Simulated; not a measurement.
**Transmission past a defect: Al wire along [110], 2 atoms a period, Fe in place of one Al**

What does the defect do to the conductance?

Calculated with an electronic-structure code; DFT PBE, plane waves, PAW; relaxation of a wire's period, in the first sound run; inputs show where later runs differ.

## 1. The structure

The cell holds 2 atoms: 2 Al. Its edges and angles: a = 8.820 Å, b = 8.228 Å, c = 2.857 Å, α = 90.0°, β = 90.0°, γ = 90.0°. Vacuum lies along a and b. The structure's axis is c.

## 2. Relaxation of atoms and period

Band widths follow the bond lengths, so the wire is relaxed first. The atoms and the third cell vector are free; the box across stays fixed as vacuum. A Fermi-Dirac smearing is set since the result may be a metal. The pressure printed is a third of the stress's trace over the whole box, vacuum included; only the stress along the axis is relaxed.

input.yaml

```yaml
crystal:
  lattice:
    - [8.82, 0.0, 0.0]
    - [0.0, 8.228, 0.0]
    - [0.0, 0.0, 2.856711396]
  atoms:
    - { symbol: Al, position: [0.385487528, 0.41322314, 0.0] }
    - { symbol: Al, position: [0.614512472, 0.58682009, 0.5] }
kpoints:
  mp_grid: { grid: [1, 1, 29] }
scf:
  occupations: { method: fermi_dirac, width: 0.05 }
hamiltonian:
  xc: pbe
relax:
  cell: { fix: [a, b, alpha, beta, gamma] }
  max_steps: 60
```

Started as:

```bash
$ dft run input.yaml --threads 4 --pin off --max-ram 16384MiB --backend cpu --events-out ev --progress --plain --runs-dir out
```

Numbers of over 12 decimals in the logs are rounded to 6 here.

Log:

```text
Engine: dft, aarch64-unknown-linux-gnu
Pseudopotentials: kind: paw
Pseudopotential: Al, paw, valence charge 3, recommended cutoff 420 eV (normal), Al.paw
Functional definition: PBE
  parameter kappa = 0.804
  parameter beta = 0.066725
  exchange = pbe_x(kappa = kappa, mu = beta*pi^2/3)
  correlation = pbe_c(beta = beta)
Crystal: 2 atoms, lattice volume = 207.314 Å³
Basis set: ecut = 420 eV, 4067 PW (Γ), exchange–correlation on 120×120×40 points (8 copies of the dense FFT grid, shifted against one another)
Bands: 7, of which v1, the nominal top of the filled ones, is band 3 counted from 1 (2 counted from 0)
Symmetry: 4 space group operations
Space group: P21/m (ITA 11), of the structure as read, at distance tolerance 5.9e-5 Å
k-points: 15 of 29
Non-local potential: Al, projectors of the file, l = 0: 2, l = 1: 2, l = 2: 1
PAW form: soft (Blöchl's): semilocal exchange-correlation on the pseudo side does not see the compensation charge
PAW one-centre angular grid: Al, 110 points (default); XC on 64 Gauss nodes
Initial density: superposition of atomic densities (neutral atoms: chi_scale 0, normalization atom), corrected by the library's trained network
Initial wavefunctions: pseudopotential atomic-orbital guess
Functional: x = pbe(κ = 0.804, μ = 0.219515), c = pbe(β = 0.066725)
SCF iter   1: F=—  HF=-1072.314727 eV  |F-HF|=—  |Δ(HF+E_count)|=         —  Δρ=1.58e-3  dr2=2.25e-2  ethr=1.77e-3  ⟨swp⟩=7.0  Hψ=1133  notcnv=0
preconditioner: auto → LDOS  [metal: Δε(μ)=0.014 eV  Ē_g=5.338 eV  σ=0.050 eV  W_gap=0.07  n_scr=10 (ndim 8)  ℏωp=6.3 eV  f_vac=0.405  D(μ)=2.25/eV (n_scr^D=8)  β→1.0]
SCF iter   2: F=—  HF=-1072.314366 eV  |F-HF|=—  |Δ(HF+E_count)|=   3.61e-4  Δρ=9.25e-4  dr2=2.37e-3  ethr=3.75e-4  ⟨swp⟩=2.9  Hψ=307  notcnv=0
SCF iter   3: F=—  HF=-1072.315146 eV  |F-HF|=—  |Δ(HF+E_count)|=   7.80e-4  Δρ=2.24e-4  dr2=4.91e-4  ethr=3.96e-5  ⟨swp⟩=2.1  Hψ=189  notcnv=0
SCF iter   4: F=—  HF=-1072.315148 eV  |F-HF|=—  |Δ(HF+E_count)|=   1.83e-6  Δρ=8.00e-5  dr2=4.94e-5  ethr=8.18e-6  ⟨swp⟩=2.8  Hψ=152  notcnv=0
SCF iter   5: F=—  HF=-1072.315220 eV  |F-HF|=—  |Δ(HF+E_count)|=   7.28e-5  Δρ=1.35e-5  dr2=1.36e-6  ethr=8.24e-7  ⟨swp⟩=2.5  Hψ=136  notcnv=0
SCF iter   6: F=-1072.315220 eV  HF=-1072.315221 eV  |F-HF|=8.57e-9  |Δ(HF+E_count)|=   1.76e-7  Δρ=1.61e-6  dr2=2.15e-8  ethr=1.67e-9  ⟨swp⟩=3.5  Hψ=408  notcnv=0
SCF 1 converged in 6 iterations: F = -1072.315220 eV  dr2 = 2.15e-8
  greatest PAW one-centre occupation: 0.512 electrons in one spin orbital (limit 2), on the Al atom at site 1 (counted from 0), in its partial waves of l = 0
relax step   1: F+E_penalty+E_count = -1072.31522049 eV  Δ(F+E_penalty+E_count) = +0.000e0 eV  max|allowed force component| = 3.182e-1 eV/Å  Δτ_max = 0.0000 Å  P = -1.248 GPa  Ω = 207.314 Å³  fix = [a, b, alpha, beta, gamma]  reactions: a -0.475, b -0.121 GPa; gamma +0.363 GPa/rad  (6 SCF iters, dr2 threshold 1.00e-7 eV, accepted)
Crystal: 2 atoms, lattice volume = 197.210 Å³
Basis set: ecut = 420 eV, 3911 PW (Γ), exchange–correlation on 120×120×40 points (8 copies of the dense FFT grid, shifted against one another)
Initial density: handed on by an earlier stage of this run
Initial wavefunctions: those handed on with the density
iter 1 solved again at ethr=3.66e-4 eV; its pass at ethr=3.10e-3 eV (dr2=2.19e-2 eV) is discarded
SCF iter   1: F=—  HF=-1072.549973 eV  |F-HF|=—  |Δ(HF+E_count)|=         —  Δρ=2.26e-3  dr2=2.39e-2  ethr=3.66e-4  ⟨swp⟩=1.0  Hψ=1199  notcnv=0
preconditioner: auto → LDOS  [insulator: Δε(μ)=0.209 eV  Ē_g=5.699 eV  σ=0.050 eV  W_gap=0.70  n_scr=10 (ndim 8)  ℏωp=6.5 eV  f_vac=0.434  D(μ)=1.43/eV (n_scr^D=8)  ε∞_Penn≈2.3  β→1.0]
SCF iter   2: F=—  HF=-1072.541730 eV  |F-HF|=—  |Δ(HF+E_count)|=   8.24e-3  Δρ=8.99e-4  dr2=2.90e-3  ethr=3.66e-4  ⟨swp⟩=2.5  Hψ=198  notcnv=0
SCF iter   3: F=—  HF=-1072.542203 eV  |F-HF|=—  |Δ(HF+E_count)|=   4.73e-4  Δρ=1.58e-4  dr2=1.46e-4  ethr=4.83e-5  ⟨swp⟩=2.5  Hψ=204  notcnv=0
SCF iter   4: F=—  HF=-1072.542241 eV  |F-HF|=—  |Δ(HF+E_count)|=   3.87e-5  Δρ=3.71e-5  dr2=7.51e-6  ethr=2.43e-6  ⟨swp⟩=2.9  Hψ=157  notcnv=0
SCF iter   5: F=-1072.542244 eV  HF=-1072.542244 eV  |F-HF|=3.69e-9  |Δ(HF+E_count)|=   2.80e-6  Δρ=5.43e-6  dr2=1.69e-7  ethr=3.33e-9  ⟨swp⟩=3.9  Hψ=436  notcnv=0
SCF 2 converged in 5 iterations: F = -1072.542244 eV  dr2 = 1.69e-7
  greatest PAW one-centre occupation: 0.491 electrons in one spin orbital (limit 2), on the Al atom at site 1 (counted from 0), in its partial waves of l = 0
relax step   2: F+E_penalty+E_count = -1072.54224426 eV  Δ(F+E_penalty+E_count) = -2.270e-1 eV  max|allowed force component| = 3.124e-2 eV/Å  Δτ_max = 0.0573 Å  P = -0.973 GPa  Ω = 197.210 Å³  energy of the carried Pulay correction = +4.686e-4 eV  fix = [a, b, alpha, beta, gamma]  reactions: a +0.007, b +0.130 GPa; gamma -0.005 GPa/rad  (5 SCF iters, dr2 threshold 2.00e-7 eV, accepted)
Crystal: 2 atoms, lattice volume = 187.097 Å³
Basis set: ecut = 420 eV, 3695 PW (Γ), exchange–correlation on 120×120×40 points (8 copies of the dense FFT grid, shifted against one another)
iter 1 solved again at ethr=3.42e-4 eV; its pass at ethr=3.10e-3 eV (dr2=2.05e-2 eV) is discarded
SCF iter   1: F=—  HF=-1072.702842 eV  |F-HF|=—  |Δ(HF+E_count)|=         —  Δρ=2.87e-3  dr2=2.18e-2  ethr=3.42e-4  ⟨swp⟩=1.1  Hψ=1197  notcnv=0
preconditioner: auto → LDOS  [metal: Δε(μ)=0.076 eV  Ē_g=5.855 eV  σ=0.050 eV  W_gap=0.34  n_scr=12 (ndim 8)  ℏωp=6.6 eV  f_vac=0.426  D(μ)=2.17/eV (n_scr^D=10)  β→1.0]
SCF iter   2: F=—  HF=-1072.695814 eV  |F-HF|=—  |Δ(HF+E_count)|=   7.03e-3  Δρ=6.61e-4  dr2=5.47e-4  ethr=3.42e-4  ⟨swp⟩=3.0  Hψ=204  notcnv=0
SCF iter   3: F=—  HF=-1072.696481 eV  |F-HF|=—  |Δ(HF+E_count)|=   6.67e-4  Δρ=1.36e-4  dr2=5.16e-5  ethr=9.12e-6  ⟨swp⟩=2.4  Hψ=191  notcnv=0
SCF iter   4: F=—  HF=-1072.696531 eV  |F-HF|=—  |Δ(HF+E_count)|=   4.99e-5  Δρ=5.69e-5  dr2=9.40e-6  ethr=8.60e-7  ⟨swp⟩=2.6  Hψ=177  notcnv=0
SCF iter   5: F=—  HF=-1072.696533 eV  |F-HF|=—  |Δ(HF+E_count)|=   2.28e-6  Δρ=1.04e-5  dr2=3.19e-7  ethr=1.57e-7  ⟨swp⟩=2.1  Hψ=137  notcnv=0
SCF iter   6: F=-1072.696534 eV  HF=-1072.696534 eV  |F-HF|=7.35e-9  |Δ(HF+E_count)|=   2.69e-7  Δρ=1.60e-6  dr2=9.25e-9  ethr=3.33e-9  ⟨swp⟩=4.9  Hψ=309  notcnv=0
SCF 3 converged in 6 iterations: F = -1072.696534 eV  dr2 = 9.25e-9
  greatest PAW one-centre occupation: 0.470 electrons in one spin orbital (limit 2), on the Al atom at site 1 (counted from 0), in its partial waves of l = 0
relax step   3: F+E_penalty+E_count = -1072.69653375 eV  Δ(F+E_penalty+E_count) = -1.543e-1 eV  max|allowed force component| = 1.945e-1 eV/Å  Δτ_max = 0.0448 Å  P = -0.956 GPa  Ω = 187.097 Å³  energy of the carried Pulay correction = +9.618e-4 eV  fix = [a, b, alpha, beta, gamma]  reactions: a -0.381, b -0.018 GPa; gamma +0.234 GPa/rad  (6 SCF iters, dr2 threshold 2.00e-7 eV, accepted)
[... from here on, the SCF cycles and remarks between the steps are left out ...]
relax step   4: F+E_penalty+E_count = -1072.78975969 eV  Δ(F+E_penalty+E_count) = -9.323e-2 eV  max|allowed force component| = 2.906e-1 eV/Å  Δτ_max = 0.0650 Å  P = +0.479 GPa  Ω = 176.979 Å³  energy of the carried Pulay correction = +1.481e-3 eV  fix = [a, b, alpha, beta, gamma]  reactions: a +0.443, b +0.319 GPa; gamma -0.323 GPa/rad  (6 SCF iters, dr2 threshold 2.00e-7 eV, accepted)
relax step   5: F+E_penalty+E_count = -1072.79850421 eV  Δ(F+E_penalty+E_count) = -8.745e-3 eV  max|allowed force component| = 1.563e-1 eV/Å  Δτ_max = 0.0703 Å  P = -0.061 GPa  Ω = 177.570 Å³  energy of the carried Pulay correction = +1.450e-3 eV  fix = [a, b, alpha, beta, gamma]  reactions: a -0.392, b +0.018 GPa; gamma +0.191 GPa/rad  (5 SCF iters, dr2 threshold 2.00e-7 eV, accepted)
relax step   6: F+E_penalty+E_count = -1072.82568011 eV  Δ(F+E_penalty+E_count) = -2.718e-2 eV  max|allowed force component| = 7.167e-2 eV/Å  Δτ_max = 0.2000 Å  P = -0.104 GPa  Ω = 178.327 Å³  energy of the carried Pulay correction = +1.410e-3 eV  fix = [a, b, alpha, beta, gamma]  reactions: a -0.307, b +0.102 GPa; gamma +0.035 GPa/rad  (6 SCF iters, dr2 threshold 2.00e-7 eV, accepted)
relax step   7: F+E_penalty+E_count = -1072.83983980 eV  Δ(F+E_penalty+E_count) = -1.416e-2 eV  max|allowed force component| = 1.894e-1 eV/Å  Δτ_max = 0.1953 Å  P = -0.172 GPa  Ω = 177.495 Å³  energy of the carried Pulay correction = +1.454e-3 eV  fix = [a, b, alpha, beta, gamma]  reactions: a -0.870, b +0.101 GPa; gamma +0.103 GPa/rad  (6 SCF iters, dr2 threshold 2.00e-7 eV, accepted)
relax step   8: F+E_penalty+E_count = -1072.85859446 eV  Δ(F+E_penalty+E_count) = -1.875e-2 eV  max|allowed force component| = 5.230e-2 eV/Å  Δτ_max = 0.2000 Å  P = -0.144 GPa  Ω = 177.947 Å³  energy of the carried Pulay correction = +1.430e-3 eV  fix = [a, b, alpha, beta, gamma]  reactions: a -0.651, b +0.129 GPa; gamma +0.009 GPa/rad  (6 SCF iters, dr2 threshold 2.00e-7 eV, accepted)
relax step   9: F+E_penalty+E_count = -1072.85887511 eV  Δ(F+E_penalty+E_count) = -2.806e-4 eV  max|allowed force component| = 1.422e-2 eV/Å  Δτ_max = 0.1250 Å  P = -0.136 GPa  Ω = 178.176 Å³  energy of the carried Pulay correction = +1.418e-3 eV  fix = [a, b, alpha, beta, gamma]  reactions: a -0.533, b +0.129 GPa; gamma -0.004 GPa/rad  (5 SCF iters, dr2 threshold 1.71e-7 eV, accepted)
relax step  10: F+E_penalty+E_count = -1072.85755216 eV  Δ(F+E_penalty+E_count) = +1.323e-3 eV  max|allowed force component| = 1.343e-1 eV/Å  Δτ_max = 0.0858 Å  P = -0.018 GPa  Ω = 178.177 Å³  energy of the carried Pulay correction = +1.418e-3 eV  fix = [a, b, alpha, beta, gamma]  (6 SCF iters, dr2 threshold 1.26e-8 eV, rejected (line search))
relax step  11: F+E_penalty+E_count = -1072.85968963 eV  Δ(F+E_penalty+E_count) = -8.145e-4 eV  max|allowed force component| = 4.932e-3 eV/Å  Δτ_max = 0.0429 Å  P = -0.137 GPa  Ω = 178.178 Å³  energy of the carried Pulay correction = +1.418e-3 eV  fix = [a, b, alpha, beta, gamma]  reactions: a -0.537, b +0.130 GPa; gamma -0.001 GPa/rad  (7 SCF iters, accepted)
relax step  12: F+E_penalty+E_count = -1072.85979777 eV  Δ(F+E_penalty+E_count) = -1.081e-4 eV  max|allowed force component| = 4.810e-3 eV/Å  Δτ_max = 0.0225 Å  P = -0.139 GPa  Ω = 178.174 Å³  energy of the carried Pulay correction = +1.418e-3 eV  fix = [a, b, alpha, beta, gamma]  reactions: a -0.545, b +0.130 GPa; gamma -0.000 GPa/rad  (7 SCF iters, accepted)
Basis set: ecut = 420 eV, 3475 PW (Γ), exchange–correlation on 120×120×36 points (8 copies of the dense FFT grid, shifted against one another)
Initial wavefunctions: pseudopotential atomic-orbital guess (no wavefunctions were taken with the density)
iter 1 solved again at ethr=1.28e-6 eV; its pass at ethr=3.10e-3 eV (dr2=7.66e-5 eV) is discarded
SCF iter   1: F=—  HF=-1072.859207 eV  |F-HF|=—  |Δ(HF+E_count)|=         —  Δρ=2.31e-5  dr2=8.77e-8  ethr=1.28e-6  ⟨swp⟩=3.1  Hψ=1443  notcnv=0
eigensolver tolerance schedule: the retry pair's looser diagonalisation over-reported the residual by 872.74 of it (diagonalisation noise at 0.56 of the residual, at the tolerance the schedule requests for it); recorded, not acted on — ethr = c·dr2/N_el stays at c = 1.0e-1
preconditioner: auto → LDOS  [insulator: Δε(μ)=0.301 eV  Ē_g=6.227 eV  σ=0.050 eV  W_gap=0.56  n_scr=12 (ndim 8)  ℏωp=6.8 eV  f_vac=0.412  D(μ)=0.87/eV (n_scr^D=4)  ε∞_Penn≈2.2  β→1.0]
SCF iter   2: F=—  HF=-1072.859229 eV  |F-HF|=—  |Δ(HF+E_count)|=   2.18e-5  Δρ=1.33e-6  dr2=2.47e-9  ethr=1.46e-9  ⟨swp⟩=2.7  Hψ=170  notcnv=0
SCF iter   3: F=—  HF=-1072.859229 eV  |F-HF|=—  |Δ(HF+E_count)|=   4.16e-9  Δρ=2.56e-7  dr2=3.46e-10  ethr=4.11e-11  ⟨swp⟩=2.1  Hψ=152  notcnv=0
SCF iter   4: F=—  HF=-1072.859229 eV  |F-HF|=—  |Δ(HF+E_count)|=  3.93e-11  Δρ=8.69e-8  dr2=2.55e-11  ethr=5.77e-12  ⟨swp⟩=2.3  Hψ=140  notcnv=0
SCF iter   5: F=-1072.859229 eV  HF=-1072.859229 eV  |F-HF|=2.27e-13  |Δ(HF+E_count)|=  7.73e-12  Δρ=2.50e-8  dr2=1.84e-12  ethr=1.00e-12  ⟨swp⟩=5.9  Hψ=369  notcnv=0
SCF 13 converged in 5 iterations: F = -1072.859229 eV  dr2 = 1.84e-12
relax step  13: F+E_penalty+E_count = -1072.85922880 eV  Δ(F+E_penalty+E_count) = +5.690e-4 eV  max|allowed force component| = 4.824e-3 eV/Å  Δτ_max = 0.0000 Å  P = -0.143 GPa  Ω = 178.174 Å³  fix = [a, b, alpha, beta, gamma]  reactions: a -0.547, b +0.127 GPa; gamma -0.000 GPa/rad  stress off target by 9.33e-3 GPa on what of the cell is left free  SCF on the basis re-selected at this cell (its energy is not comparable with the rows above)  (5 SCF iters)
basis re-selected at this cell: Δ(F+E_penalty+E_count) = +5.690e-4 eV, ΔP = -0.004 GPa vs the last step (what re-selecting the basis moved, of the pressure what is left beyond the Pulay correction that the steps carried, after the strain that the cell walked since its last selection, with what the two solves' SCF thresholds leave and, on support functions, any second-order correction that the steps lacked; it is no measure of the basis error at this ecutwfc). The dense FFT grid was sized anew with the basis: this SCF ran on 60×60×18 points, the steps before it on 60×60×20, so part of this shift can come from that change (see relax.cell in the input reference). [rest of the remark cut]
SCF converged after 5 iterations
Free energy (F): -1072.859229 eV
Harris-Foulkes:  -1072.859229 eV  (|F-HF|=2.27e-13)
Internal energy: -1072.852556 eV  (E = F + TS)
E sigma→0 (E₀):  -1072.855893 eV
Entropy (-TS):   -0.006672 eV (-3.336 meV/atom)
Fermi energy:    -1.869647 eV
--- Per-component energies (eV) ---
  E_band       = -32.171646
  E_kinetic    = 40.105645
  E_local      = -191.110553  (includes V_loc(G=0)·N_el)
  E_nonlocal   = 21.810163
  E_hartree    = 78.433545
  E_xc         = -75.323163
  E_vxc        = -52.265795  (∫ρ·V_xc dr)
  E_paw        = -934.943789  (= ΣΔE_a)
  E_vpaw       = -7.578187  (= ΣTr[D̂ρ^β])
  E_aug_tail   = -0.000004  (compensation charges beyond the density's cutoff)
  E_ewald      = -11.824400
  E_smearing   = -0.006672  (= −TS)
  E_closure    = 0.000000  (closes the sum)
  Σ components = -1072.859229   (vs F -1072.859229, Δ=0.00e0)
--- Forces (eV/Å), atoms counted from 1 ---
  atom   1  Al     0.00482373    -0.00000855     0.00000000
  atom   2  Al    -0.00482373     0.00000855    -0.00000000
  max |Σ_I F_I| component: 1.69e-21 eV/Å
--- Stress (GPa, compression-positive) ---
       -0.547195       0.000002      -0.000000
        0.000002       0.126555      -0.000000
       -0.000000      -0.000000      -0.009330
  P = ⅓ Tr σ = -0.1433 GPa (-1.433 kbar)
--- Relaxed structure (12 steps of the walk, 11 accepted, 1 SCFs on fresh bases) ---
  F+E_penalty+E_count = -1072.85922880 eV   max|allowed force component| = 4.824e-3 eV/Å   (the final SCF, on the basis selected at the relaxed cell)
  cell:  # Å, volume = 178.1743 Å³
    - [8.82, 0, 0.0]
    - [0, 8.228, 0.0]
    - [0.0, 0.0, 2.455173]
  atoms:
    - { symbol: Al, position: [0.362964, 0.500026, 0.0] }
    - { symbol: Al, position: [0.637036, 0.500017, 0.5] }
```

The job ended after 7.6 s (4 threads of Arm Neoverse V1, shared host; peak memory 0.38 GiB).

Step by step:

```csv
step,energy less that of the first step (eV),largest force component (eV/Å),pressure (GPa),volume (Å³)
1,0.0000,0.3182,-1.25,207.31
2,-0.2270,0.0312,-0.97,197.21
3,-0.3813,0.1945,-0.96,187.10
4,-0.4745,0.2906,0.48,176.98
5,-0.4833,0.1563,-0.06,177.57
6,-0.5105,0.0717,-0.10,178.33
7,-0.5246,0.1894,-0.17,177.50
8,-0.5434,0.0523,-0.14,177.95
9,-0.5437,0.0142,-0.14,178.18
10,-0.5423,0.1343,-0.02,178.18
11,-0.5445,0.0049,-0.14,178.18
12,-0.5446,0.0048,-0.14,178.17
13*,-0.5440,0.0048,-0.14,178.17
```

Relaxation steps marked * repeat the geometry before them on a plane-wave basis chosen anew for their cell, so energy and pressure can jump there. Relaxation step 10 was tried and not accepted.

Forces are held to the 4 operations that the run works with; a distortion that breaks them can't arise in this run.

```csv
cell as run,before,after,change
c (Å),2.857,2.455,-14.1 %
```

The atoms that moved most (Å, along periodic axes as changes of fractional coordinates times the final cell, across vacuum about the mean position):

```csv
atom,dx,dy,dz,length
Al1,-0.199,0.714,0.000,0.741
Al2,0.199,-0.714,0.000,0.741
```

Final coordinates:

```
Al
1.0
     8.82000    0.00000    0.00000
     0.00000    8.22800    0.00000
     0.00000    0.00000    2.45517
Al
2
Cartesian
  3.2013 4.1142 0.0000
  5.6187 4.1141 1.2276
```

Numbers from this step:

| Quantity | Value |
| --- | --- |
| energy at zero smearing | -1072.8559 eV |
| cell length along the wire | 2.455 Å |

The cell's length comes to 2.455 Å with spin left out. That is -14 % against the start, more than a small adjustment.

(Continued in part 2 of 3.)

[Logs are printed without paths, hosts, clocks, repeated set-up lines and the standing remarks that a program may print on its own settings, such as how far it seeks lower states.]

[Hosts, paths, dates, database ids (printed as entryN), source tags and the programs' standing remarks are cut or masked in the printed files.]
